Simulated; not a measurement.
# CaTiO3 (model cell, started as cubic perovskite with Ti in the octahedra): following an unstable mode, part 2 of 3

Which phase does CaTiO3 (model cell, started as cubic perovskite with Ti in the octahedra) fall into along its unstable mode, and how much energy does it gain?

DFT LDA, scalar-relativistic, plane waves, PAW; PAW set soft_1.

So far, highest frequency on the path or at a solved wavevector (cm⁻¹): step 2 (response at finite wavevector) 918. Also lowest frequency on the path (cm⁻¹): step 2 -221.

## (4) The mode frozen in, largest atomic shift 0.45 Å

The atoms are moved along the unstable eigenvector, the largest shift by 0.45 Å, with the cell fixed.

input.yaml

```yaml
crystal:
  lattice:
    - [0.0, -3.8043919271, -3.8043919271]
    - [0.0, -3.8043919271, 3.8043919271]
    - [-7.6087838542, -3.8043919271, 0.0]
  atoms:
    - { symbol: Ca, position: [0.75, 0.75, 0.5] }
    - { symbol: Ca, position: [0.25, 0.25, 0.5] }
    - { symbol: Ca, position: [0.5, 0.5, 0.0] }
    - { symbol: Ca, position: [0.0, 0.0, 0.0] }
    - { symbol: Ti, position: [0.375, 0.875, 0.25] }
    - { symbol: Ti, position: [0.875, 0.375, 0.25] }
    - { symbol: Ti, position: [0.125, 0.625, 0.75] }
    - { symbol: Ti, position: [0.625, 0.125, 0.75] }
    - { symbol: O, position: [0.5658578284, 0.5658578284, 0.25] }
    - { symbol: O, position: [0.1841421716, 0.1841421716, 0.25] }
    - { symbol: O, position: [0.4341421716, 0.4341421716, 0.75] }
    - { symbol: O, position: [0.8158578284, 0.8158578284, 0.75] }
    - { symbol: O, position: [0.6841421716, 0.0658578284, 0.25] }
    - { symbol: O, position: [0.0658578284, 0.6841421716, 0.25] }
    - { symbol: O, position: [0.3158578284, 0.9341421716, 0.75] }
    - { symbol: O, position: [0.9341421716, 0.3158578284, 0.75] }
    - { symbol: O, position: [0.25, 0.75, 0.5] }
    - { symbol: O, position: [0.75, 0.25, 0.5] }
    - { symbol: O, position: [0.0, 0.5, 0.0] }
    - { symbol: O, position: [0.5, 0.0, 0.0] }
kpoints:
  mp_grid: { grid: [6, 6, 6] }
hamiltonian:
  xc: lda
  pseudopotentials: { kind: paw, paw: { folder: soft_1 }, xc_functional: pbe }
scf:
  occupations: { method: gaussian, width: 0.02 }
output:
  forces: true
  stress: true
  eigenvalues: true
```

Launch:

```
> dft run input.yaml --threads 4 --pin off --max-ram 16384MiB --backend cpu --events-out ev --progress --plain --runs-dir out
```

Numbers of over 12 decimals in the logs are rounded to 6 here.

Output:

```text
[...]
Crystal: 20 atoms, lattice volume = 220.250 Å³
Basis set: ecut = 420 eV, 4281 PW (Γ)
Bands: 100, of which v1, the nominal top of the filled ones, is band 80 counted from 1 (79 counted from 0)
Symmetry: 16 space group operations
[...]
k-points: 30 of 216
[...]
k-point 0: bands = [... 76 lower, 8.8440, 8.8559, 9.0189, 9.0189, 11.2627, 11.2627, 11.4588, 11.5948, ... 9 higher]
  k-point 1: bands = [... 76 lower, 8.8605, 8.8605, 8.9957, 8.9957, 11.4311, 11.4311, 11.4672, 11.5852, ... 9 higher]
  k-point 2: bands = [... 76 lower, 8.9576, 8.9576, 9.0873, 9.0873, 11.4906, 11.5593, 11.8372, 11.8372, ... 9 higher]
  k-point 29: bands = [... 76 lower, 8.2985, 8.5091, 8.8451, 8.9925, 11.5499, 11.9612, 12.8844, 12.9070, ... 9 higher]
[key lines of the parts left out:]
SCF converged after 9 iterations
Free energy (F): -23590.245267 eV
Fermi energy:    10.222183 eV
P = ⅓ Tr σ = -4.1376 GPa (-41.376 kbar)
```

Run time: 4.4 s. Hardware: 4 threads of AMD EPYC 9R45, shared host; peak memory 1.1 GiB; 17 s of CPU time.

Numbers from this step:

```yaml
pressure: -4.138 GPa
gap_on_the_k_mesh: 2.081 eV
energy_from_the_undistorted_cell: -48.41 meV/atom
```

The energy, extrapolated to zero smearing, is -48.41 meV/atom against the undistorted cell.

The run ends at a pressure of -4.14 GPa, with forces up to 0.064 eV/Å.

## (5) Energy along the mode, all amplitudes (two of the runs are shown above)

An imaginary frequency means negative curvature, so the energy should fall and then rise again as anharmonic terms take over.

This step gave:

- depth at the lowest point sampled: 48.41 meV/atom
- largest atomic shift at that point: 0.45 Å

Energy from the parent against largest atomic shift:

```
largest atomic shift (Å)  energy from the parent (meV/atom)
                   0.000                                  0
                   0.040                             -0.867
                   0.080                              -3.42
                   0.140                              -10.0
                   0.220                              -22.4
                   0.320                              -38.8
                   0.450                              -48.4
                   0.600                              -16.4
```

Displacement at unit largest shift by atom:

```
atom  x (Å)  y (Å)  z (Å)  size
 Ca1   0.00   0.00   0.00  0.00
 Ca2   0.00   0.00   0.00  0.00
 Ca3   0.00   0.00   0.00  0.00
 Ca4   0.00   0.00   0.00  0.00
 Ti5   0.00   0.00   0.00  0.00
 Ti6   0.00   0.00   0.00  0.00
 Ti7   0.00   0.00   0.00  0.00
 Ti8   0.00   0.00   0.00  0.00
  O9   0.00   1.00   0.00  1.00
 O10   0.00  -1.00   0.00  1.00
 O11   0.00  -1.00   0.00  1.00
 O12   0.00   1.00   0.00  1.00
 O13   0.00   0.00  -1.00  1.00
 O14   0.00   0.00   1.00  1.00
 O15   0.00   0.00   1.00  1.00
 O16   0.00   0.00  -1.00  1.00
 O17   0.00   0.00   0.00  0.00
 O18   0.00   0.00   0.00  0.00
 O19   0.00   0.00   0.00  0.00
 O20   0.00   0.00   0.00  0.00
```

The lowest of the steps tried is at 0.45 Å, 48.4 meV/atom below the parent; the bottom of the well need not coincide with a step.

## (6) Relaxation from the frozen mode

Starting from the lowest point found, all atoms and the cell are let go, so that strain and other modes of the same symmetry can join in.

Edit input.yaml of step 4 so:

```diff
@@ -32,3 +32,3 @@
 scf:
-  occupations: { method: gaussian, width: 0.02 }
+  occupations: { method: fixed }
 output:
@@ -37 +37,6 @@
   eigenvalues: true
+relax:
+  adjacent_minimum: "off"
+  f_tol: 0.002
+  max_steps: 120
+  cell: { stress_tol: 0.03 }
```

Output:

```text
[...]
Crystal: 20 atoms, lattice volume = 220.250 Å³
Basis set: ecut = 420 eV, 4281 PW (Γ)
Bands: 100, of which v1, the nominal top of the filled ones, is band 80 counted from 1 (79 counted from 0)
Symmetry: 16 space group operations
[...]
k-points: 30 of 216
[...]
SCF iter   1: F=—  HF=-23592.597131 eV  |F-HF|=—  |Δ(HF+E_count)|=         —  Δρ=6.04e-2  dr2=8.03e0  ethr=3.10e-3  ⟨swp⟩=5.0  Hψ=9729  notcnv=0  defer=474
[...]
SCF iter  11: F=-23590.245267 eV  HF=-23590.245267 eV  |F-HF|=5.49e-10  |Δ(HF+E_count)|=   7.50e-8  Δρ=7.69e-7  dr2=1.80e-9  ethr=6.25e-11  ⟨swp⟩=2.2  Hψ=9549  notcnv=0
SCF 1 converged in 11 iterations: F = -23590.245267 eV  dr2 = 1.80e-9
[...]
relax step   1: F+E_penalty+E_count = -23590.24526688 eV  Δ(F+E_penalty+E_count) = +0.000e0 eV  max|allowed force component| = 6.157e-2 eV/Å  Δτ_max = 0.0000 Å  P = -4.138 GPa  Ω = 220.250 Å³  (11 SCF iters, dr2 threshold 1.00e-7 eV, accepted)
Crystal: 20 atoms, lattice volume = 215.708 Å³
Basis set: ecut = 420 eV, 4185 PW (Γ)
[...]
iter 1 solved again at ethr=1.07e-5 eV; its pass at ethr=3.10e-3 eV (dr2=1.72e-2 eV) is discarded
[...]
SCF iter   6: F=-23590.391582 eV  HF=-23590.391582 eV  |F-HF|=1.98e-7  |Δ(HF+E_count)|=   4.02e-6  Δρ=2.76e-5  dr2=1.34e-6  ethr=1.25e-9  ⟨swp⟩=14.0  Hψ=17912  notcnv=0
SCF 2 converged in 6 iterations: F = -23590.391582 eV  dr2 = 1.34e-6
relax step   2: F+E_penalty+E_count = -23590.39158151 eV  Δ(F+E_penalty+E_count) = -1.463e-1 eV  max|allowed force component| = 4.658e-2 eV/Å  Δτ_max = 0.0164 Å  P = -0.482 GPa  Ω = 215.708 Å³  energy of the carried Pulay correction = +1.512e-2 eV  (6 SCF iters, dr2 threshold 2.00e-6 eV, accepted)
Crystal: 20 atoms, lattice volume = 214.367 Å³
Basis set: ecut = 420 eV, 4153 PW (Γ)
[...]
SCF iter   7: F=-23590.428416 eV  HF=-23590.428417 eV  |F-HF|=1.43e-7  |Δ(HF+E_count)|=   6.79e-7  Δρ=9.56e-6  dr2=1.97e-7  ethr=1.25e-9  ⟨swp⟩=15.1  Hψ=16573  notcnv=0
SCF 3 converged in 7 iterations: F = -23590.428416 eV  dr2 = 1.97e-7
relax step   3: F+E_penalty+E_count = -23590.42841638 eV  Δ(F+E_penalty+E_count) = -3.683e-2 eV  max|allowed force component| = 1.831e-2 eV/Å  Δτ_max = 0.0101 Å  P = +0.357 GPa  Ω = 214.367 Å³  energy of the carried Pulay correction = +1.964e-2 eV  (7 SCF iters, dr2 threshold 2.00e-6 eV, accepted)
[...]
relax step   4: F+E_penalty+E_count = -23590.42830184 eV  Δ(F+E_penalty+E_count) = +1.145e-4 eV  max|allowed force component| = 4.710e-3 eV/Å  Δτ_max = 0.0020 Å  P = +0.025 GPa  Ω = 214.700 Å³  energy of the carried Pulay correction = +1.851e-2 eV  (4 SCF iters, dr2 threshold 1.44e-6 eV, accepted)
[...]
relax step   5: F+E_penalty+E_count = -23590.42821775 eV  Δ(F+E_penalty+E_count) = +8.409e-5 eV  max|allowed force component| = 4.538e-3 eV/Å  Δτ_max = 0.0018 Å  P = +0.032 GPa  Ω = 214.727 Å³  energy of the carried Pulay correction = +1.842e-2 eV  (7 SCF iters, dr2 threshold 4.97e-9 eV, accepted)
[...]
relax step   6: F+E_penalty+E_count = -23590.42817668 eV  Δ(F+E_penalty+E_count) = +4.106e-5 eV  max|allowed force component| = 1.061e-4 eV/Å  Δτ_max = 0.0008 Å  P = -0.001 GPa  Ω = 214.744 Å³  energy of the carried Pulay correction = +1.837e-2 eV  (6 SCF iters, dr2 threshold 3.03e-9 eV, accepted)
[...]
relax step   7: F+E_penalty+E_count = -23590.41441642 eV  Δ(F+E_penalty+E_count) = +1.376e-2 eV  max|allowed force component| = 1.229e-4 eV/Å  Δτ_max = 0.0000 Å  P = -0.116 GPa  Ω = 214.744 Å³  stress off target by 1.75e-1 GPa  SCF on the basis re-selected at this cell (its energy is not comparable with the rows above)  (7 SCF iters)
[...]
relax step   8: F+E_penalty+E_count = -23590.41504799 eV  Δ(F+E_penalty+E_count) = -6.316e-4 eV  max|allowed force component| = 2.492e-4 eV/Å  Δτ_max = 0.0010 Å  P = +0.007 GPa  Ω = 214.590 Å³  energy of the carried Pulay correction = +5.156e-4 eV  (5 SCF iters, dr2 threshold 7.70e-8 eV, accepted)
[...]
SCF iter   5: F=-23590.414492 eV  HF=-23590.414492 eV  |F-HF|=1.82e-11  |Δ(HF+E_count)|=  5.46e-11  Δρ=1.58e-7  dr2=3.75e-11  ethr=1.00e-12  ⟨swp⟩=15.1  Hψ=17194  notcnv=0
SCF 9 converged in 5 iterations: F = -23590.414492 eV  dr2 = 3.75e-11
relax step   9: F+E_penalty+E_count = -23590.41449215 eV  Δ(F+E_penalty+E_count) = +5.558e-4 eV  max|allowed force component| = 2.509e-4 eV/Å  Δτ_max = 0.0000 Å  P = +0.005 GPa  Ω = 214.590 Å³  stress off target by 4.85e-3 GPa  SCF on the basis re-selected at this cell (its energy is not comparable with the rows above)  (5 SCF iters)
[...]
SCF converged after 5 iterations
Free energy (F): -23590.414492 eV
[...]
Internal energy: -23590.414492 eV  (E = F + TS)
E sigma→0 (E₀):  -23590.414492 eV
Fermi energy:    9.499272 eV
[...]
--- Forces (eV/Å), atoms counted from 1 ---
  atom   1  Ca     0.00000000    -0.00000000    -0.00000000
  atom   2  Ca    -0.00000000     0.00000000     0.00000000
  atom   3  Ca     0.00000000    -0.00000000     0.00000000
  atom   4  Ca     0.00000000     0.00000000     0.00000000
  atom   5  Ti     0.00025094     0.00000000     0.00000000
  atom   6  Ti     0.00025094    -0.00000000    -0.00000000
  atom   7  Ti    -0.00025094     0.00000000     0.00000000
  atom   8  Ti    -0.00025094    -0.00000000    -0.00000000
  atom   9  O     -0.00006585    -0.00008724     0.00000000
  atom  10  O     -0.00006585     0.00008724    -0.00000000
  atom  11  O      0.00006585     0.00008724    -0.00000000
  atom  12  O      0.00006585    -0.00008724     0.00000000
  atom  13  O     -0.00006585    -0.00000000     0.00008724
  atom  14  O     -0.00006585     0.00000000    -0.00008724
  atom  15  O      0.00006585     0.00000000    -0.00008724
  atom  16  O      0.00006585    -0.00000000     0.00008724
  atom  17  O     -0.00000000    -0.00000000    -0.00000000
  atom  18  O      0.00000000     0.00000000     0.00000000
  atom  19  O     -0.00000000     0.00000000     0.00000000
  atom  20  O      0.00000000    -0.00000000     0.00000000
  max |Σ_I F_I| component: 3.79e-19 eV/Å
--- Stress (GPa, compression-positive) ---
        0.004855      -0.000000       0.000000
       -0.000000       0.004452      -0.000000
        0.000000      -0.000000       0.004452
  P = ⅓ Tr σ = 0.0046 GPa (0.046 kbar)
--- Band table (eV; the first three rows and the last of 30) ---
  k-point 0: bands = [... 76 lower, 9.2988, 9.2988, 9.4459, 9.4459, 11.6508, 11.6508, 11.9408, 12.0613, ... 16 higher]
  k-point 1: bands = [... 76 lower, 9.3044, 9.3044, 9.4288, 9.4288, 11.8089, 11.8089, 11.9484, 12.0527, ... 16 higher]
  k-point 2: bands = [... 76 lower, 9.3931, 9.3931, 9.4070, 9.4070, 11.9692, 12.0299, 12.1918, 12.1918, ... 16 higher]
  k-point 29: bands = [... 76 lower, 8.6637, 8.8796, 9.1066, 9.2664, 11.9570, 12.3380, 13.2436, 13.4216, ... 16 higher]
--- Relaxed structure (7 steps of the walk, 7 accepted, 2 SCFs on fresh bases) ---
  F+E_penalty+E_count = -23590.41449215 eV   max|allowed force component| = 2.509e-4 eV/Å   (the final SCF, on the basis selected at the relaxed cell)
  cell:  # Å, volume = 214.5899 Å³
    - [0, -3.732589, -3.732589]
    - [0, -3.732589, 3.732589]
    - [-7.701209, -3.732589, 0]
  atoms:
    - { symbol: Ca, position: [0.75, 0.75, 0.5] }
    - { symbol: Ca, position: [0.25, 0.25, 0.5] }
    - { symbol: Ca, position: [0.5, 0.5, 0] }
    - { symbol: Ca, position: [0, 0, 0] }
    - { symbol: Ti, position: [0.374801, 0.874801, 0.250398] }
    - { symbol: Ti, position: [0.874801, 0.374801, 0.250398] }
    - { symbol: Ti, position: [0.125199, 0.625199, 0.749602] }
    - { symbol: Ti, position: [0.625199, 0.125199, 0.749602] }
    - { symbol: O, position: [0.562420, 0.562420, 0.250464] }
    - { symbol: O, position: [0.187116, 0.187116, 0.250464] }
    - { symbol: O, position: [0.437580, 0.437580, 0.749536] }
    - { symbol: O, position: [0.812884, 0.812884, 0.749536] }
    - { symbol: O, position: [0.687116, 0.062420, 0.250464] }
    - { symbol: O, position: [0.062420, 0.687116, 0.250464] }
    - { symbol: O, position: [0.312884, 0.937580, 0.749536] }
    - { symbol: O, position: [0.937580, 0.312884, 0.749536] }
    - { symbol: O, position: [0.250000, 0.750000, 0.5] }
    - { symbol: O, position: [0.750000, 0.250000, 0.5] }
    - { symbol: O, position: [0.0, 0.5, 0] }
    - { symbol: O, position: [0.5, 0.0, 0] }
```

Run time: 44 s. Hardware: 4 threads; peak memory 1.2 GiB; 2.9 min of CPU time.

Step by step:

```
step  energy less that of the first step (eV)  largest force component (eV/Å)  pressure (GPa)  volume (Å³)
   1                                   0.0000                          0.0616           -4.14       220.25
   2                                  -0.1463                          0.0466           -0.48       215.71
   3                                  -0.1831                          0.0183            0.36       214.37
   4                                  -0.1830                          0.0047            0.02       214.70
   5                                  -0.1830                          0.0045            0.03       214.73
   6                                  -0.1829                          0.0001            0.00       214.74
  7*                                  -0.1691                          0.0001           -0.12       214.74
   8                                  -0.1698                          0.0002            0.01       214.59
  9*                                  -0.1692                          0.0003            0.00       214.59
```

Relaxation steps marked * repeat the geometry before them on a plane-wave basis chosen anew for their cell, so energy and pressure can jump there.

The run keeps the 16 symmetry operations that it works with, so distortions that break them were not tested.

```
conventional cell, symmetrised  before   after  change
                         a (Å)   5.380   5.279  -1.9 %
                         b (Å)   5.380   5.279  -1.9 %
                         c (Å)  15.218  15.402  +1.2 %
              volume (Å³/atom)   11.01   10.73  -2.6 %
```

The atoms that moved most (Å, as changes of fractional coordinates times the final cell):

```
atom      dx      dy      dz  length
 O14  -0.004   0.000   0.024   0.024
 O15   0.004   0.000   0.024   0.024
 O13  -0.004   0.000  -0.024   0.024
 O16   0.004   0.000  -0.024   0.024
 O10  -0.004  -0.024   0.000   0.024
 O12   0.004   0.024   0.000   0.024
 O11   0.004  -0.024   0.000   0.024
  O9  -0.004   0.024   0.000   0.024
```

This step gave:

* pressure: 0.004586 GPa
* gap on the k-mesh: 2.152 eV
* volume per atom: 10.73 Å³

The distorted start has space group I4/mcm; the relaxation ends in I4/mcm.

## (7) The new phase in its own primitive cell

The relaxed structure is symmetrised, reduced to its primitive cell and relaxed tightly, as its phonons need.

input.yaml

```yaml
crystal:
  lattice:
    - [-2.6393388558, 2.6393388558, 7.7012085713]
    - [2.6393388558, -2.6393388558, 7.7012085713]
    - [2.6393388558, 2.6393388558, -7.7012085713]
  atoms:
    - { symbol: Ca, position: [0.75, 0.25, 0.5] }
    - { symbol: Ca, position: [0.25, 0.75, 0.5] }
    - { symbol: Ca, position: [0.0, 0.5, 0.5] }
    - { symbol: Ca, position: [0.5, 0.0, 0.5] }
    - { symbol: Ti, position: [0.6251988978, 0.6251988978, 0.0] }
    - { symbol: Ti, position: [0.1251988978, 0.1251988978, 0.0] }
    - { symbol: Ti, position: [0.8748011022, 0.8748011022, 0.0] }
    - { symbol: Ti, position: [0.3748011022, 0.3748011022, 0.0] }
    - { symbol: O, position: [0.3128839264, 0.8128839264, 0.8753037352] }
    - { symbol: O, position: [0.9375801912, 0.4375801912, 0.1246962648] }
    - { symbol: O, position: [0.6871160736, 0.1871160736, 0.1246962648] }
    - { symbol: O, position: [0.0624198088, 0.5624198088, 0.8753037352] }
    - { symbol: O, position: [0.8128839264, 0.9375801912, 0.5] }
    - { symbol: O, position: [0.4375801912, 0.3128839264, 0.5] }
    - { symbol: O, position: [0.1871160736, 0.0624198088, 0.5] }
    - { symbol: O, position: [0.5624198088, 0.6871160736, 0.5] }
    - { symbol: O, position: [0.75, 0.75, 0.0] }
    - { symbol: O, position: [0.25, 0.25, 0.0] }
    - { symbol: O, position: [0.0, 0.0, 0.0] }
    - { symbol: O, position: [0.5, 0.5, 0.0] }
kpoints:
  mp_grid: { grid: [8, 8, 8] }
hamiltonian:
  xc: lda
  pseudopotentials: { kind: paw, paw: { folder: soft_1 }, xc_functional: pbe }
scf:
  occupations: { method: fixed }
output:
  forces: true
  stress: true
  eigenvalues: true
relax:
  adjacent_minimum: "off"
  f_tol: 0.001
  max_steps: 60
  cell: { stress_tol: 0.01 }
```

Output:

```text
[...]
- { symbol: O, position: [0.8128839264, 0.937580, 0.5] }
    - { symbol: O, position: [0.4375801912, 0.3128839264, 0.5] }
    - { symbol: O, position: [0.187116, 0.062420, 0.5] }
    - { symbol: O, position: [0.5624198088, 0.687116, 0.5] }
    - { symbol: O, position: [0.750000, 0.750000, 0.0] }
    - { symbol: O, position: [0.250000, 0.250000, 0.0] }
    - { symbol: O, position: [0.0, 0.0, 0.0] }
    - { symbol: O, position: [0.500000, 0.500000, 0.0] }
[key lines of the parts left out:]
SCF converged after 6 iterations
Free energy (F): -23590.414489 eV
Fermi energy:    9.499262 eV
P = ⅓ Tr σ = 0.0042 GPa (0.042 kbar)
```

Elapsed: 16 s, on 4 threads; peak memory 1.4 GiB; 62 s of CPU time.

Little changed from the start: no atom moved by 0.005 Å and no cell edge by 0.1 %.

Numbers from this step:

```
pressure           : 0.004191 GPa
direct gap on mesh : 2.205 eV
```

The largest force component left is 0.25 meV/Å and the pressure is 0.004 GPa, within the tolerances set. The cell now holds 10.73 Å³/atom.

(Part 2 of 3 ends here.)

[Logs are printed without paths, hosts, clocks, repeated set-up lines and the standing remarks that a program may print on its own settings, such as how far it seeks lower states.]

[Hosts, paths, dates, database ids (printed as entryN), source tags and the programs' standing remarks are cut or masked in the printed files.]
